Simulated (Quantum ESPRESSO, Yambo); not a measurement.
# Ti2CO2 (MXene monolayer): G0W0 on several meshes in Yambo, part 2 of 2

Wanted: mesh dependence of G0W0 for Ti2CO2 (MXene monolayer).

Quantum ESPRESSO 7.5 and Yambo 5.3.0; PBE and many-body steps on it, plane waves. Known limits of the many-body steps: not at the basis limit.

So far. Step 4 (9×9×1): The gap on the mesh goes from 0.36 eV to 1.11 eV, a correction of +0.75 eV. Step 5 (Empty states on the mesh, 6×6×1 mesh, 108 bands): On this mesh the gap is 0.345 eV.

## Step 6: Conversion and set-up

This step: Yambo 5.3.0; conversion and set-up on PBE, plane waves, norm-conserving pseudopotentials.

On the command line:

```bash
$ (cd o/x.save; p2y > p2y.log; mv SAVE ../..); yambo > setup.log
```

The log of the run:

```text
 Yambo, version 5.3.0

 [02] CORE Variables Setup
 =========================

  [02.01] Unit cells
  ==================

  Cell kind             :  HCP
  Atoms in the cell     :  C  Ti  O
  number of C  atoms    :  1
  number of Ti atoms    :  2
  number of O  atoms    :  2

  List of atomic masses
  Mass of C     :  12.01100
  Mass of Ti    :  47.86700
  Mass of O     :  15.99900

  List of atomic coordinates    : [cc]
  C1       :   0.00000   0.00000  17.00754  order 1
  Ti1       : -0.34248E-10   3.3049       19.477      order 2
[...]
BZ  Q-points                                      :   36

 K/Q-points units:
 rlu = crystal or reduced units; cc = cartesian coordinates; iku = interal k-units

 Q [1]          [rlu]:  0.000000  0.000000  0.000000
 Q [2]          [rlu]: -0.45058E-17  0.16667       0.0000
 Q [3]          [rlu]: -0.90117E-17  0.33333       0.0000
 Q [4]          [rlu]:  0.13518E-16 -0.50000       0.0000
 Q [5]          [rlu]:  0.166667  0.166667  0.000000
 Q [6]          [rlu]:  0.166667  0.333333  0.000000
 Q [7]          [rlu]:  0.333333  0.333333  0.000000

  [03.01] X indexes
  =================

   [03.01.01] Sigma indexes
   ========================

 [06] Game Over & Game summary
```

## Step 7: 6×6×1

This step: G0W0 on PBE, plane waves, norm-conserving pseudopotentials.

gw11.in

```
HF_and_locXC
gw0
dyson
ppa
em1d
rim_cut
rim_w
RandQpts= 3000000
RandGvec= 100 RL
CUTGeo= "slab z"
RandGvecW= 9 RL
EXXRLvcs= 76 Ry
VXCRLvcs= 304 Ry
Chimod= "HARTREE"
% BndsRnXp
 1 | 108 |
%
NGsBlkXp= 8 Ry
% LongDrXp
 1 | 1 | 0 |
%
% GbndRnge
 1 | 108 |
%
DysSolver= "n"
ExtendOut
PPAPntXp= 27.21138 eV
% QPkrange
 1 | 1 | 19 | 22 |
 4 | 4 | 19 | 22 |
%
```

On the command line:

```bash
$ OMP_NUM_THREADS=1 mpirun -n 8 yambo -F gw11.in -J gw11 -C gw11 > gw11.log
```

The log of the run:

```text
 Yambo, version 5.3.0

 [02] CORE Variables Setup
 =========================

  [... cell, symmetries and grids as in the set-up ...]

  [02.05] Energies & Occupations
  ==============================

  [X] === General ===
  [X] Electronic Temperature                        :  0.000000  0.000000 [eV K]
  [X] Bosonic    Temperature                        :  0.000000  0.000000 [eV K]
  [X] Finite Temperature mode                       : no
  [X] El. density                                   :  0.27965E+24 [cm-3]
  [X] Fermi Level                                   :  0.788688 [eV]

  [X] === Gaps and Widths ===
  [X] Conduction Band Min                           :  0.344770 [eV]
  [X] Valence Band Max                              :  0.000000 [eV]
  [X] Filled Bands                                  :  20
  [X] Empty Bands                                   :   21  108
  [X] Direct Gap                                    :  0.649931 [eV]
  [X] Direct Gap localized at k                     :  1
  [X] Indirect Gap                                  :  0.344770 [eV]
  [X] Indirect Gap between kpts                     :   1   4
  [X] Last valence band width                       :  2.814646 [eV]
  [X] 1st conduction band width                     :  0.804881 [eV]

 [03] Transferred momenta grid and indexing
 ==========================================

 IBZ Q-points                                      :   7
 BZ  Q-points                                      :   36

 K/Q-points units:
 rlu = crystal or reduced units; cc = cartesian coordinates; iku = interal k-units

 Q [1]          [rlu]:  0.000000  0.000000  0.000000
 Q [2]          [rlu]: -0.45058E-17  0.16667       0.0000
 Q [3]          [rlu]: -0.90117E-17  0.33333       0.0000
[...]
RL volume               :  0.256982 [a.u.]
  Integrated volume       :  0.256974 [a.u.]

  [09.03] RIM integrals
  =====================

  Comparison between head Wc = W - v averages: < Wc > [au] RIM-W/RIM

   < -Wc [Q = 1] > 0.568921E-1 0.247075E-3 * < -Wc [Q = 2] > 0.004546 0.004319
   < -Wc [Q = 3] > 0.745872E-3 0.729978E-3 * < -Wc [Q = 4] > 0.253197E-3 0.250769E-3
   < -Wc [Q = 5] > 0.001092 0.001062 * < -Wc [Q = 6] > 0.355368E-3 0.351326E-3
   < -Wc [Q = 7] > 0.169349E-3 0.168188E-3

  Comparison between head Wc = W - v averages: < Wc > [au] RIM-W/RIM

   < -Wc [G = 1,G`=0] > 0.568921E-1 0.247075E-3 * < -Wc [G = 2,G`=0] >-0.003512 0.000000
   < -Wc [G = 3,G`=0] >-0.003512 0.000000 * < -Wc [G = 4,G`=0] > 0.125487E-3  0.00000
   < -Wc [G = 5,G`=0] > 0.125508E-3  0.00000 * < -Wc [G = 6,G`=0] > 0.173478E-3  0.00000
   < -Wc [G = 7,G`=0] > 0.173467E-3  0.00000 * < -Wc [G = 8,G`=0] >-0.569569E-4  0.00000
   < -Wc [G = 9,G`=0] >-0.569592E-4  0.00000

 [10] G0W0 (W PPA)
 =================

 [  GW  ] Bands range     :    1  108
 [GW/PPA] G damping       :  0.100000 [eV]

 QP @ state[ 1 ] K range:  1  1
 QP @ state[ 1 ] b range:  19  22
 QP @ state[ 2 ] K range:   4   4
 QP @ state[ 2 ] b range:  19  22

  Sc/G bands                                       :    1  108
  Sc/G damping                                     :  0.100000 ev
  Sc bands terminator                              : no
  Sx RL components                                 :  10745

  QP @ state[ 1 ] K range                          :  1  1
  QP @ state[ 1 ] b range                          :  19  22
  QP @ state[ 2 ] K range                          :   4   4
  QP @ state[ 2 ] b range                          :  19  22
  GF energies kind                                 : Perdew, Burke & Ernzerhof(X)+Perdew, Burke & Ernzerhof(C)
  GF WF`s kind                                     : Perdew, Burke & Ernzerhof(X)+Perdew, Burke & Ernzerhof(C)
  Xs energies kind                                 : Perdew, Burke & Ernzerhof(X)+Perdew, Burke & Ernzerhof(C)
  Xs WF`s kind                                     : Perdew, Burke & Ernzerhof(X)+Perdew, Burke & Ernzerhof(C)

 [14] Game Over & Game summary
```

This step gave:

* G0W0 gap on the points computed: 0.9398 eV
* starting gap on the mesh: 0.3448 eV
* k of the valence top: 0, 0, 0
* k of the conduction bottom: 0, -0.5, 0
* least direct G0W0 gap on the computed points: 1.431 eV
* Z at the valence top: 0.6600
* Z at the conduction bottom: 0.6473

Against G0W0 in Yambo (9×9×1 mesh, 108 bands, screening to 108.8 eV, Godby-Needs plasmon pole), the gap moves by −0.170 eV.

## Step 8: Side by side

```csv
run,mesh,bands,screening cutoff (eV),DFT gap (eV),gap on the mesh (eV),direct (eV)
9×9×1,9×9×1,108,108.8,0.360,1.110,1.592
6×6×1,6×6×1,108,108.8,0.345,0.940,1.431
```

## Step 9: What came out

```yaml
9x9x1: 1.110 eV
6x6x1: 0.940 eV
known_limits: not at the basis limit
```

What this shows: 6×6×1: −0.170 eV against 9×9×1, −0.015 eV of it in the start. Bands and cutoff are finite, so the gap is not at the basis limit. The miss can reach some tenths of an eV and take either sign; the mesh is an error of its own. In the G0W0 runs levels were corrected at 2 k points alone, so a gap called «on the mesh» is the least over those, and an edge elsewhere would be missed.

[Paths, hosts, dates, memory and timing lines, banners, echoed tables and standing remarks are left out of the program output.]

[Logs are printed without paths, hosts, clocks, repeated set-up lines and the standing remarks that a program may print on its own settings, such as how far it seeks lower states.]

[Runs of the session that timed out or met a known fault of the program may be left out.]

[Hosts, paths, dates, database ids (printed as entryN), source tags and the programs' standing remarks are cut or masked in the printed files.]
